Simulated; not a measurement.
# Simulated STM of O2 on 2H-MoS2, top site

What would an STM show on O2 on 2H-MoS2, top site at several biases?

Method: plane-wave DFT, PBE-D3(BJ), built-in PAW, in the first sound run; inputs show where later runs differ.

This is a report of a sequence of runs, with most program output left out.

### Step 1. The starting structure

The cell holds 29 atoms: 18 S, 9 Mo and 2 O. Cell: a = 9.540 Å, b = 9.540 Å, c = 23.363 Å, α = 90.0°, β = 90.0°, γ = 120.0°. Vacuum lies along c.

### Step 2. Relaxation

The structure is relaxed first, because levels and dipoles at a surface follow the positions of the outer atoms.

Input file input.yaml:

```yaml
crystal:
  lattice:
    - [9.54, 0.0, 0.0]
    - [-4.77, 8.2618823521, 0.0]
    - [0.0, 0.0, 23.3625977373]
  atoms:
    - { symbol: S, position: [0.11111111, 0.22222222, 0.3638294035] }
    - { symbol: S, position: [0.11111111, 0.55555556, 0.3638294035] }
    - { symbol: S, position: [0.11111111, 0.88888889, 0.3638294035] }
    - { symbol: S, position: [0.44444444, 0.22222222, 0.3638294035] }
    - { symbol: S, position: [0.44444444, 0.55555556, 0.3638294035] }
    - { symbol: S, position: [0.44444444, 0.88888889, 0.3638294035] }
    - { symbol: S, position: [0.77777778, 0.22222222, 0.3638294035] }
    - { symbol: S, position: [0.77777778, 0.55555556, 0.3638294035] }
[... 17 atom lines left out ...]
    - { symbol: S, position: [0.77777778, 0.55555556, 0.5034798728] }
    - { symbol: S, position: [0.77777778, 0.88888889, 0.5034798728] }
    - { symbol: O, position: [0.1865149929, 0.2599241631, 0.6361705965], spin: 1.0 }
    - { symbol: O, position: [0.0357072294, 0.1845202813, 0.6361705965] }
magnetization:
  spin_polarized: true
kpoints:
  mp_grid: { grid: [4, 4, 1] }
hamiltonian:
  xc: pbe
  dispersion: d3bj
scf:
  occupations: { method: fermi_dirac, width: 0.05 }
  convergence: { dr2_threshold: 1.0e-08 }
efield:
  axis: 3
  dipole_correction: true
  ramp_position: 0.97
  ramp_width: 0.06
relax:
  f_tol: 0.015
  max_steps: 90
  constraints: [{ sites: [0] }]
output:
  write_potential: true
  write_density: true
  volumetric_format: npy
```

Started as:

```console
> dft run input.yaml --threads 4 --pin off --max-ram 12288MiB --backend cpu --events-out ev --progress --plain --runs-dir out
```

It took 14 min on 4 threads of Arm Neoverse V2, shared host; peak memory 6.2 GiB; 55 min of CPU time.

Relaxation path:

```
step  energy less that of the first step (eV)  largest force component (eV/Å)
   1                                   0.0000                          1.5356
   2                                  -0.6234                          0.8208
   3                                  -0.8795                          0.3365
   4                                  -0.8872                          0.2491
   5                                  -0.8884                          0.0162
   6                                  -0.8884                          0.0032
```

The run keeps the 2 symmetry operations that it works with, so distortions that break them were not tested.

The atoms that moved most (Å):

```csv
atom,dx,dy,dz,length
O29,0.010,0.006,0.219,0.219
O28,-0.015,-0.008,0.192,0.193
S19,0.000,0.000,-0.148,0.148
S20,0.000,-0.001,-0.142,0.142
S21,-0.001,0.001,-0.142,0.142
S23,0.000,-0.001,-0.142,0.142
S22,-0.001,0.000,-0.142,0.142
S27,0.001,0.001,-0.142,0.142
```

This step gave:

```yaml
total_moment: 2.000 μB
dipole_along_the_normal: 0.005895 e·Å
```

Site moment by element, in μB:

```
element  atoms   mean  spread (r.m.s.)  least  largest
      S     18  0.000            0.000  0.000    0.000
     Mo      9  0.000            0.000  0.000    0.000
      O      2  0.556            0.000  0.556    0.556
```

The atoms farthest from the mean of their element:

| atom | x, y, z (Å) | site moment (μB) |
| --- | --- | --- |
| Mo14 | 1.59, 2.75, 10.06 | 0.000 |
| S19 | 0.00, 1.84, 11.61 | 0.000 |
| S25 | 6.36, 1.84, 11.62 | 0.000 |
| S27 | 3.18, 7.34, 11.62 | 0.000 |
| Mo16 | 6.36, 0.00, 10.06 | 0.000 |
| Mo12 | -3.18, 5.51, 10.06 | 0.000 |
| O28 | 0.53, 2.14, 15.05 | 0.556 |
| O29 | -0.53, 1.53, 15.08 | 0.556 |

The relaxation took 6 steps and lowered the energy by 0.89 eV; the largest force on the free atoms ends at 0.0032 eV/Å.

The gap is 1.28 eV.

### Step 3. Band densities for the images

This step: plane-wave DFT, PBE-D3(BJ), built-in PAW; Tersoff-Hamann images.

In the Tersoff-Hamann model the current follows the density of the states between the Fermi level and the bias, at the tip's place. That density is a faint tail, so the mesh is dense, empty bands are added and converged tightly, and narrow windows give the spectrum.

Input file input.yaml:

```yaml
crystal:
  lattice:
    - [9.54, 0.0, 0.0]
    - [-4.77, 8.2618823521, 0.0]
    - [0.0, 0.0, 23.3625977373]
  atoms:
    - { symbol: S, position: [0.11111111, 0.2222222217, 0.3638294035] }
    - { symbol: S, position: [0.1111552236, 0.5556734499, 0.3639416526] }
    - { symbol: S, position: [0.1111552236, 0.888815107, 0.3639416526] }
    - { symbol: S, position: [0.4445233171, 0.2221805046, 0.3639406427] }
    - { symbol: S, position: [0.4445233171, 0.5556761458, 0.3639406427] }
    - { symbol: S, position: [0.4444528061, 0.8888930697, 0.3639846551] }
    - { symbol: S, position: [0.7776548335, 0.2221735397, 0.3639421623] }
    - { symbol: S, position: [0.7777728039, 0.5555530686, 0.3639895336] }
[... 17 atom lines left out ...]
    - { symbol: S, position: [0.7777728038, 0.5555530686, 0.4974256201] }
    - { symbol: S, position: [0.7778954922, 0.8889691444, 0.4974109455] }
    - { symbol: O, position: [0.1844881281, 0.2589107307, 0.644394266], spin: 1.0 }
    - { symbol: O, position: [0.0371029867, 0.18521816, 0.6455522517] }
magnetization:
  spin_polarized: true
kpoints:
  mp_grid: { grid: [6, 6, 1] }
hamiltonian:
  xc: pbe
  dispersion: d3bj
scf:
  occupations: { method: fermi_dirac, width: 0.05 }
  convergence: { dr2_threshold: 1.0e-09 }
  n_extra_bands: 40
efield:
  axis: 3
  dipole_correction: true
  ramp_position: 0.97
  ramp_width: 0.06
output:
  band_densities:
    - { e_range: [-1.2, 0] }
    - { e_range: [-2.0, 0] }
    - { e_range: [-2.8, 0] }
    - { e_range: [0, 1.2] }
    - { e_range: [0, 2.0] }
    - { e_range: [0, 2.8] }
    - { e_range: [-3.0, -2.8] }
    - { e_range: [-2.8, -2.6] }
    - { e_range: [-2.6, -2.4] }
    - { e_range: [-2.4, -2.2] }
    - { e_range: [-2.2, -2.0] }
    - { e_range: [-2.0, -1.8] }
    - { e_range: [-1.8, -1.6] }
    - { e_range: [-1.6, -1.4] }
    - { e_range: [-1.4, -1.2] }
    - { e_range: [-1.2, -1.0] }
    - { e_range: [-1.0, -0.8] }
    - { e_range: [-0.8, -0.6] }
    - { e_range: [-0.6, -0.4] }
    - { e_range: [-0.4, -0.2] }
    - { e_range: [-0.2, 0.0] }
    - { e_range: [0.0, 0.2] }
    - { e_range: [0.2, 0.4] }
    - { e_range: [0.4, 0.6] }
    - { e_range: [0.6, 0.8] }
    - { e_range: [0.8, 1.0] }
    - { e_range: [1.0, 1.2] }
    - { e_range: [1.2, 1.4] }
    - { e_range: [1.4, 1.6] }
    - { e_range: [1.6, 1.8] }
    - { e_range: [1.8, 2.0] }
    - { e_range: [2.0, 2.2] }
    - { e_range: [2.2, 2.4] }
    - { e_range: [2.4, 2.6] }
    - { e_range: [2.6, 2.8] }
    - { e_range: [2.8, 3.0] }
  band_residual_tolerance: 0.0001
  dos: { projected: true, e_range: [-5, 4] }
  write_potential: true
  write_density: true
  volumetric_format: npy
```

Wall time 19 min (4 threads); peak memory 11 GiB; 73 min of CPU time.

This step gave:

```
dipole along the normal  : 0.005932 e·Å
decay constant at -1.2 V : 1.321 Å⁻¹
decay constant at -2 V   : 1.598 Å⁻¹
decay constant at -2.8 V : 1.597 Å⁻¹
decay constant at +1.2 V : 1.376 Å⁻¹
decay constant at +2 V   : 1.322 Å⁻¹
decay constant at +2.8 V : 1.296 Å⁻¹
```

Tip height over the top atom over a1 and a2. Constant current at the density 2.497e-06 e/Å^3, sample bias +2.8 V, tip polarisation 0.4 along the up spin.

Values in Å, 12 rows by 16 columns, each cell a mean:
```
2.97 2.47 2.22 2.32 2.28 2.16 2.07 2.03 2.05 2.13 2.39 2.82 3.13 3.32 3.32 3.18
2.46 2.17 2.07 2.08 2.06 2.03 2.02 2.02 2.05 2.12 2.31 2.61 2.83 2.93 2.87 2.66
2.12 2.05 2.02 2.02 2.02 2.03 2.04 2.06 2.07 2.11 2.19 2.32 2.42 2.44 2.35 2.21
2.03 2.02 2.02 2.04 2.08 2.15 2.20 2.20 2.16 2.12 2.11 2.12 2.13 2.12 2.08 2.04
2.03 2.04 2.05 2.16 2.35 2.53 2.59 2.53 2.34 2.19 2.09 2.04 2.03 2.02 2.02 2.03
2.15 2.12 2.16 2.53 2.86 3.04 3.04 2.89 2.56 2.27 2.10 2.03 2.02 2.03 2.08 2.13
2.57 2.42 2.44 3.02 3.31 3.41 3.33 3.12 2.68 2.31 2.10 2.04 2.07 2.19 2.37 2.53
3.07 2.84 2.79 3.32 3.53 3.55 3.41 3.14 2.63 2.26 2.10 2.11 2.27 2.60 2.90 3.07
3.41 3.12 2.99 3.42 3.57 3.53 3.31 2.97 2.46 2.18 2.12 2.29 2.64 3.07 3.34 3.44
3.54 3.19 2.99 3.35 3.44 3.31 3.03 2.65 2.24 2.12 2.21 2.57 3.01 3.39 3.58 3.62
3.49 3.06 2.79 3.09 3.11 2.91 2.59 2.29 2.11 2.12 2.32 2.79 3.21 3.51 3.64 3.61
3.25 2.74 2.44 2.64 2.61 2.40 2.20 2.08 2.06 2.13 2.39 2.87 3.23 3.46 3.52 3.42
```
Columns: a1 from 0 to 0.984; rows upwards: a2 from 0 to 0.984.

Tip height over the top atom over a1 and a2. Constant current at the density 2.149e-08 e/Å^3, sample bias +2.8 V.

Ten even steps from '0' (4.30 Å) to '9' (5.51 Å):
```
6421233221112457889887
5311111110112456788876
4210000000112456777664
2100000000112345666543
1000000001122344444331
0000000111222333333211
0000001123333322221100
0000012334443322111000
0000123455554321100000
1000135666655321100001
2111346777765421111112
3222467888765421112233
4422578898875421123444
6533578998865322234566
7644689998765322356777
8654689998754323567888
8754688887653334678998
8754678876543345789999
8754567765432346789999
8643456554322356899998
7632444432222457899998
7522233321112457889987
```
Columns: a1 from 0 to 0.984; rows upwards: a2 from 0 to 0.984.

Tip height over the top atom over a1 and a2. Constant current at the density 1.894e-08 e/Å^3, sample bias -1.2 V, tip polarisation 0.4 along the up spin.

Values in Å, 12 rows by 16 columns, each cell a mean:
```
3.04 2.96 2.87 2.77 2.70 2.64 2.61 2.61 2.60 2.62 2.66 2.77 2.90 3.03 3.09 3.08
2.79 2.74 2.70 2.65 2.62 2.61 2.61 2.60 2.60 2.62 2.65 2.71 2.77 2.82 2.83 2.81
2.66 2.64 2.63 2.61 2.61 2.61 2.61 2.61 2.61 2.61 2.63 2.65 2.67 2.68 2.68 2.67
2.61 2.61 2.62 2.62 2.63 2.64 2.64 2.64 2.63 2.62 2.61 2.62 2.62 2.62 2.62 2.61
2.62 2.64 2.66 2.69 2.72 2.73 2.73 2.70 2.66 2.63 2.61 2.61 2.61 2.60 2.60 2.61
2.67 2.73 2.79 2.87 2.92 2.94 2.90 2.81 2.71 2.65 2.62 2.61 2.61 2.61 2.62 2.65
2.83 2.95 3.07 3.18 3.23 3.20 3.09 2.92 2.74 2.66 2.62 2.61 2.61 2.64 2.69 2.76
3.12 3.25 3.36 3.43 3.43 3.34 3.15 2.94 2.73 2.65 2.61 2.61 2.64 2.72 2.85 3.01
3.39 3.47 3.52 3.53 3.47 3.31 3.08 2.85 2.69 2.63 2.62 2.65 2.72 2.89 3.11 3.29
3.51 3.54 3.52 3.46 3.34 3.13 2.90 2.74 2.64 2.62 2.63 2.70 2.84 3.09 3.32 3.46
3.46 3.43 3.36 3.24 3.08 2.88 2.73 2.65 2.62 2.62 2.65 2.76 2.95 3.20 3.38 3.45
3.25 3.17 3.07 2.93 2.81 2.70 2.64 2.61 2.61 2.62 2.66 2.79 2.96 3.15 3.26 3.28
```
Columns: a1 from 0 to 0.984; rows upwards: a2 from 0 to 0.984.

Tip height over the top atom over a1 and a2. Constant current at the density 2.931e-09 e/Å^3, sample bias -2.8 V, tip polarisation 0.4 along the up spin.

Values in Å, 12 rows by 16 columns, each cell a mean:
```
4.98 4.46 4.08 4.35 4.40 4.27 4.05 3.91 4.11 4.50 4.87 5.16 5.31 5.38 5.33 5.17
4.58 4.06 3.75 3.89 3.90 3.82 3.76 3.82 4.11 4.45 4.77 5.00 5.11 5.12 5.02 4.82
4.08 3.72 3.58 3.64 3.70 3.81 3.92 4.03 4.18 4.36 4.56 4.71 4.77 4.73 4.58 4.32
3.71 3.58 3.57 3.72 3.97 4.24 4.39 4.45 4.43 4.38 4.35 4.35 4.32 4.22 4.05 3.84
3.74 3.67 3.68 4.09 4.47 4.74 4.85 4.85 4.74 4.55 4.30 4.06 3.92 3.81 3.76 3.75
4.17 3.99 3.95 4.55 4.91 5.11 5.17 5.13 4.95 4.71 4.36 3.98 3.82 3.88 4.04 4.16
4.69 4.44 4.32 4.91 5.21 5.36 5.36 5.28 5.05 4.76 4.36 4.05 4.11 4.39 4.61 4.71
5.05 4.77 4.59 5.11 5.36 5.46 5.42 5.29 5.01 4.68 4.33 4.30 4.57 4.87 5.05 5.10
5.27 4.96 4.72 5.18 5.39 5.44 5.35 5.18 4.85 4.52 4.39 4.65 4.96 5.22 5.34 5.35
5.36 5.01 4.72 5.13 5.30 5.30 5.17 4.94 4.58 4.39 4.57 4.96 5.23 5.42 5.50 5.47
5.33 4.92 4.58 4.95 5.08 5.03 4.84 4.58 4.29 4.40 4.77 5.14 5.36 5.51 5.54 5.46
5.17 4.70 4.32 4.64 4.73 4.62 4.39 4.14 4.13 4.47 4.87 5.19 5.37 5.47 5.46 5.34
```
Columns: a1 from 0 to 0.984; rows upwards: a2 from 0 to 0.984.

Density over a1 and a2. Constant height 5 Å over the top atom, sample bias -2 V, tip polarisation 0.4 along the up spin.

Values in units of 1e-8 e/Å³, 12 rows by 16 columns, each cell a mean:
```
0.3 0.1 0.0 0.0 0.1 0.0 0.0 0.0 0.0 0.1 0.2 0.5 0.7 0.9 0.8 0.5
0.1 0.0 0.0 0.0 0.0 0.0 0.0 0.0 0.0 0.1 0.2 0.3 0.4 0.4 0.3 0.2
0.0 0.0 0.0 0.0 0.0 0.0 0.0 0.0 0.0 0.1 0.1 0.1 0.2 0.2 0.1 0.1
0.0 0.0 0.0 0.0 0.0 0.0 0.1 0.1 0.1 0.1 0.1 0.1 0.1 0.0 0.0 0.0
0.0 0.0 0.0 0.0 0.1 0.2 0.2 0.2 0.2 0.1 0.1 0.0 0.0 0.0 0.0 0.0
0.0 0.0 0.0 0.1 0.2 0.4 0.5 0.4 0.3 0.1 0.1 0.0 0.0 0.0 0.0 0.0
0.1 0.1 0.0 0.2 0.6 0.9 0.9 0.7 0.3 0.2 0.1 0.0 0.0 0.1 0.1 0.1
0.4 0.2 0.1 0.5 1.0 1.3 1.1 0.7 0.3 0.1 0.1 0.1 0.1 0.2 0.4 0.4
0.7 0.3 0.1 0.6 1.1 1.2 0.9 0.5 0.2 0.1 0.1 0.1 0.3 0.6 0.9 0.9
1.0 0.4 0.1 0.5 0.8 0.8 0.5 0.3 0.1 0.1 0.1 0.3 0.6 1.1 1.5 1.4
0.9 0.3 0.1 0.3 0.4 0.3 0.2 0.1 0.1 0.1 0.2 0.5 0.9 1.5 1.7 1.4
0.5 0.2 0.0 0.1 0.1 0.1 0.1 0.0 0.0 0.1 0.2 0.5 0.9 1.3 1.3 0.9
```
Columns: a1 from 0 to 0.984; rows upwards: a2 from 0 to 0.984.

The local density of states 4 A over the top atom by energy, zero at the Fermi level of the run, which the smearing sets inside the gap; values in e/(Å³ eV):

```
energy (eV)  mean over the cell  over O (atom 28)
      -2.90             2.0e-10            1.4e-9
      -2.70             3.5e-10            2.4e-9
      -2.30              1.0e-9            8.0e-9
      -2.10             8.1e-10            5.9e-9
      -1.70              8.4e-8            2.1e-7
      -1.50              1.5e-7            3.4e-7
      -1.30             8.9e-10            4.8e-9
      -0.90              1.6e-9            6.9e-9
      -0.70              3.7e-9            1.3e-8
      -0.50                   0                 0
      -0.10                   0                 0
       0.10                   0                 0
       0.50                   0                 0
       0.70              9.6e-7            1.8e-6
       0.90                   0                 0
       1.30              1.0e-8            2.8e-8
       1.50              6.3e-8            1.6e-7
       1.70              4.8e-8            1.0e-7
       2.10              3.6e-8            7.3e-8
       2.30              4.1e-8            9.4e-8
       2.70              1.5e-8            3.8e-8
       2.90              3.2e-8            7.8e-8
```

Spin polarisation of the vacuum states at 4 A against energy, zero at the Fermi level of the run, which the smearing sets inside the gap:

```
energy (eV)  mean over the cell  over O (atom 28)
      -2.90              -0.287            -0.392
      -2.70              -0.269            -0.375
      -2.50              -0.266            -0.378
      -2.30              -0.218            -0.367
      -2.10             -0.0840            -0.322
      -1.90               0.148            -0.193
      -1.70               0.966             0.917
      -1.50               0.991             0.970
      -1.30               0.365            0.0857
      -1.10               0.128           -0.0560
      -0.90              0.0258            -0.104
      -0.70             -0.0376            -0.122
      -0.50                   -                 -
      -0.30                   -                 -
      -0.10                   -                 -
       0.10                   -                 -
       0.30                   -                 -
       0.50                   -                 -
       0.70                  -1                -1
       0.90                   -                 -
       1.10              -0.835            -0.630
       1.30              -0.382            -0.323
       1.50              -0.181            -0.176
       1.70             -0.0829            -0.106
       1.90             -0.0448           -0.0671
       2.10             -0.0397           -0.0701
       2.30             -0.0540           -0.0920
       2.50              -0.117            -0.147
       2.70             -0.0705            -0.119
       2.90             -0.0149           -0.0785
```

States from 0 to 2.8 eV. Table of planar mean of the window's density by height over the top atom:

```
height over the top atom (Å)  planar mean of the window's density (e/Å³)
                        1.50                                      3.4e-4
                        1.75                                      1.5e-4
                        2.00                                      7.1e-5
                        2.25                                      3.3e-5
                        2.50                                      1.6e-5
                        2.75                                      7.8e-6
                        3.00                                      3.8e-6
                        3.25                                      1.9e-6
                        3.50                                      9.7e-7
                        3.75                                      5.0e-7
                        4.00                                      2.6e-7
                        4.25                                      1.4e-7
                        4.50                                      7.3e-8
                        4.75                                      3.9e-8
                        5.00                                      2.1e-8
                        5.25                                      1.2e-8
                        5.50                                      6.6e-9
                        5.75                                      3.7e-9
                        6.00                                      2.1e-9
                        6.25                                      1.3e-9
                        6.50                                     8.2e-10
                        6.75                                     6.1e-10
```

Projected DOS per atom over height of the atomic layer and energy from the Fermi level. Layers: S9 Mo9 S9 O2 from below.

Values in states/eV, 22 rows by 4 columns, each cell a mean:
```
0.6 1.1 0.6 0.0
0.3 0.6 0.3 0.0
0.4 0.9 0.4 0.0
0.5 1.4 0.5 0.0
0.8 2.5 0.8 0.0
0.8 3.1 0.8 0.0
0.3 1.1 0.3 0.0
0.0 0.0 0.0 1.3
0.0 0.0 0.0 1.1
0.0 0.0 0.0 0.0
0.0 0.0 0.0 0.0
0.2 0.7 0.2 0.0
0.4 1.5 0.4 0.0
0.7 1.2 0.7 2.4
0.9 0.3 0.9 0.0
1.4 0.9 1.4 0.0
0.6 0.8 0.6 0.0
0.5 0.7 0.5 0.0
1.0 1.2 1.0 0.0
0.8 0.9 0.8 0.0
1.4 1.3 1.4 0.0
0.4 0.4 0.4 0.0
```
Columns: height of the atomic layer (Å) from 8.50 to 15.1 (not evenly spaced); rows upwards: energy from the Fermi level (eV) from -4.97 to 3.92.

Spin density in the ca plane at fractional y = 0.222, with atoms of S within 0.2 Å of it.

Ten even steps from '0' (0.0 e/Å³) to '9' (1.2 e/Å³), each cell a mean:
```
00000000000000000000000000000000000000000000
00000000000000000000000000000000000000000000
00000000000000000000000000000000000000000000
00000000000000000000000000000000000000000000
00000000000000000000000000000000000000000000
00000000000000000000000000000000000000000000
00000000000000000000000000000000000000000000
00000000000000000000000000000000000000000000
00000000000000000000000000000000000000000000
00000000000000000000000000000000000000000000
00000000000000000000000000000000000000000000
00000000000000000000000000000000000000000000
00000000000000000000000000000000000000000000
00000000000000000000000000000000000000000000
00000000000000000000000000000000000000000000
00000000000000000000000000000000000000000000
00000000000000000000000000000000000000000000
00000000000000000000000000000000000000000000
00000000000000000000000000232000000000000000
00000000000000000000000001695100000000000000
00000000000000000000000000111000000000000000
00000000000000000000000000000000000000000000
00000000000000000000000001586100000000000000
00000000000000000000000000353000000000000000
```
Columns run along c (16.0 Å, from fractional 0.23 to 0.91 of the cell), rows up along a (9.5 Å). Atoms in or near the plane, at fractional coordinates: S at (0.36, 0.11), S at (0.36, 0.44), S at (0.36, 0.78), S at (0.50, 0.11), S at (0.50, 0.44), S at (0.50, 0.78).

Band density in the ca plane at fractional y = 0.222, with atoms of S within 0.2 Å of it.

Ten steps, logarithmic in the rise over the least value, from '0' (0.00 × 1e-2 Å⁻³) to '9' (9.50 × 1e-2 Å⁻³), each cell a mean:
```
00000122344589964432211000000000000000000000
00000122334589964432211000000000000000000000
00001234555578865554321000000000000000000000
00002356766556556677642100000000000000000000
00012468756533346568753100000000000000000000
00012468745533345468753100000000000000000000
00012357766555556677642100000000000000000000
00001234555578765555431000000000000000000000
00000122344589964432211000000000000000000000
00000122334589964432211000000000000000000000
00001234555578865554321000000000000000000000
00002356766556556677642100000000000000000000
00012468756533346568753100000000000000000000
00012468745533345468753100000000000000000000
00012357766555556677642100000000000000000000
00001234555578765555431000000000000000000000
00000122344589964432211000000000000000000000
00000122334589964432211000000000000000000000
00001234555578865554321000000000000000000000
00002356766556556677642100111000000000000000
00012468756533346568753100000000000000000000
00012468745532345468753100000000000000000000
00012357766555556677642100111000000000000000
00001234555578765555431000000000000000000000
```
Columns run along c (16.0 Å, from fractional 0.23 to 0.91 of the cell), rows up along a (9.5 Å). Atoms in or near the plane, at fractional coordinates: S at (0.36, 0.11), S at (0.36, 0.44), S at (0.36, 0.78), S at (0.50, 0.11), S at (0.50, 0.44), S at (0.50, 0.78).

[end of part 1 of 2]

[Logs are printed without paths, hosts, clocks, repeated set-up lines and the standing remarks that a program may print on its own settings, such as how far it seeks lower states.]

[Hosts, paths, dates, database ids (printed as entryN), source tags and the programs' standing remarks are cut or masked in the printed files.]
